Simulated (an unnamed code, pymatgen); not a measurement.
## Mn₄VBi: diffraction from a script

Wanted: positions, intensities and indices of the lines of Mn4VBi. The structure is made up (other elements in a known structure type) and was relaxed with DFT (PBE) in that symmetry; it need not be stable.

Library: pymatgen 2026.9.24; kinematic powder X-ray diffraction, neutral independent atoms without anomalous dispersion, Lorentz-polarisation factor of an unpolarised beam without monochromator. For the neutron runs: kinematic powder neutron diffraction, constant wavelength, bound coherent scattering lengths of natural elements, Lorentz factor 1/(sin² θ cos θ), nuclear scattering alone.

## Run 1: Cr Kα (mean) X-rays, λ = 2.291 Å

sample.cif:

```cif
data_sample
_cell_length_a 3.72424
_cell_length_b 3.72424
_cell_length_c 7.06081
_cell_angle_alpha 90.0000
_cell_angle_beta 90.0000
_cell_angle_gamma 90.0000
_space_group_name_H-M_alt 'P4mm'
_space_group_IT_number 99
loop_
_space_group_symop_operation_xyz
  'x,y,z'
  '-y,x,z'
  '-x,-y,z'
  'y,-x,z'
  '-x,y,z'
  'y,x,z'
  'x,-y,z'
  '-y,-x,z'
loop_
_atom_site_label
_atom_site_type_symbol
_atom_site_fract_x
_atom_site_fract_y
_atom_site_fract_z
_atom_site_occupancy
  Bi1 Bi 0.000000 0.000000 0.73605 1
  Mn1 Mn 0.000000 0.000000 0.33363 1
  Mn2 Mn 0.500000 0.500000 0.60080 1
  Mn3 Mn 0.000000 0.500000 0.03624 1
  V1 V 0.500000 0.500000 0.26514 1
```

run.py:

```python
from pymatgen.analysis.diffraction.xrd import XRDCalculator
from pymatgen.core import Structure

s = Structure.from_file("sample.cif")
print(s.composition.formula, "|", len(s), "sites | density %.3f g/cm^3" % s.density)
calc = XRDCalculator(wavelength="CrKa")
pat = calc.get_pattern(s, two_theta_range=(5, 80))
print("2theta      d       I   hkl x multiplicity")
for tt, d, i, hkls in zip(pat.x, pat.d_hkls, pat.y, pat.hkls):
    if i >= 1:
        print("%7.3f %7.4f %7.2f  " % (tt, d, i) + " ".join("(" + " ".join(map(str, h["hkl"])) + ")x%d" % h["multiplicity"] for h in hkls))
```

```console
$ python run.py
```

```text
Mn4 V1 Bi1 | 6 sites | density 8.133 g/cm^3
2theta      d       I   hkl x multiplicity
 18.673  7.0608   49.69  (0 0 1)x2
 35.827  3.7242   45.11  (1 0 0)x4
 37.867  3.5304   27.28  (0 0 2)x2
 40.699  3.2941   82.92  (1 0 1)x8
 51.568  2.6334   48.90  (1 1 0)x4
 53.113  2.5622   58.46  (1 0 2)x8
 55.324  2.4674   85.10  (1 1 1)x8
 58.248  2.3536   21.43  (0 0 3)x2
 65.731  2.1109  100.00  (1 1 2)x8
 70.304  1.9896   60.89  (1 0 3)x8
 75.927  1.8621   58.63  (2 0 0)x4
 79.017  1.8006    7.17  (2 0 1)x8
```

Run time: 1.6 s on 4 threads of Arm Neoverse V1 (shared host), peak memory 0.17 GiB.

12 lines are printed; the strongest is 112 at 65.73° (d = 2.111 Å).

## Run 2: neutrons of λ = 1.909 Å

run.py:

```python
from pymatgen.analysis.diffraction.neutron import NDCalculator
from pymatgen.io.cif import CifParser

s = CifParser("sample.cif", occupancy_tolerance=1.01).parse_structures(primitive=False)[0]
print(s.composition.formula, "|", len(s), "sites | density %.3f g/cm^3" % s.density)
calc = NDCalculator(wavelength=1.909)
pat = calc.get_pattern(s, two_theta_range=(5, 105))
from math import pi
print("  2theta        Q        d        I  hkl")
for tt, d, i, hkls in zip(pat.x, pat.d_hkls, pat.y, pat.hkls):
    if i >= 1:
        print(f"{tt:8.3f} {2 * pi / d:8.4f} {d:8.4f} {i:8.2f}  " + " ".join("(" + " ".join(map(str, h["hkl"])) + ")x%d" % h["multiplicity"] for h in hkls))
```

```console
$ python run.py
```

```text
Mn4 V1 Bi1 | 6 sites | density 8.133 g/cm^3
  2theta        Q        d        I  hkl
  15.538   0.8899   7.0608    85.14  (0 0 1)x2
  29.701   1.6871   3.7242    26.84  (1 0 0)x4
  31.372   1.7797   3.5304    30.45  (0 0 2)x2
  33.687   1.9074   3.2941   100.00  (1 0 1)x8
  42.502   2.3859   2.6334    11.63  (1 1 0)x4
  43.744   2.4523   2.5622    33.68  (1 0 2)x8
  45.516   2.5465   2.4674    61.61  (1 1 1)x8
  47.851   2.6696   2.3536     9.20  (0 0 3)x2
  53.768   2.9766   2.1109     4.89  (1 1 2)x8
  57.338   3.1580   1.9896     3.97  (1 0 3)x8
  61.673   3.3742   1.8621     4.36  (2 0 0)x4
  64.026   3.4896   1.8006    25.88  (2 0 1)x8
  65.467   3.5595   1.7652    11.75  (0 0 4)x2
  65.901   3.5804   1.7549    50.41  (1 1 3)x8
  69.932   3.7725   1.6655    12.66  (2 1 0)x8
  70.834   3.8148   1.6471    31.32  (2 0 2)x8
  72.146   3.8760   1.6210    57.35  (2 1 1)x16
  73.510   3.9391   1.5951     9.98  (1 0 4)x8
  78.642   4.1712   1.5063    27.93  (2 1 2)x16
  81.230   4.2851   1.4663    40.21  (1 1 4)x8
  81.630   4.3026   1.4603    17.11  (2 0 3)x8
  85.050   4.4493   1.4122     6.63  (0 0 5)x2
  89.187   4.6215   1.3596     4.57  (2 1 3)x16
  92.584   4.7585   1.3204     2.31  (1 0 5)x8
  92.922   4.7719   1.3167     2.72  (2 2 0)x4
  95.022   4.8541   1.2944    16.79  (2 2 1)x8
  96.331   4.9046   1.2811    31.21  (2 0 4)x8
 100.507   5.0613   1.2414     4.51  (3 0 0)x4
 101.372   5.0929   1.2337    22.60  (2 2 2)x8
 102.645   5.1389   1.2227    21.10  (3 0 1)x8
 103.984   5.1867   1.2114    14.99  (2 1 4)x16
```

It took 1.6 s on 4 threads of Arm Neoverse V1, with other jobs on the host, peak memory 0.17 GiB.

31 lines are printed; the strongest is 101 at 33.69° (d = 3.294 Å).

**Reading.** The cell of run 1 is tetragonal, P4mm. In the true structure no condition holds for general hkl: the lattice is primitive. The space group sets no further condition on zones or rows. Absences alone leave P4, P-4, P4/m, P422, P4mm, P-42m, P-4m2 and P4/mmm; intensities must choose among them.

[Logs are printed without paths, hosts, clocks, repeated set-up lines and the standing remarks that a program may print on its own settings, such as how far it seeks lower states.]

[A formula made up here can match a known compound.]
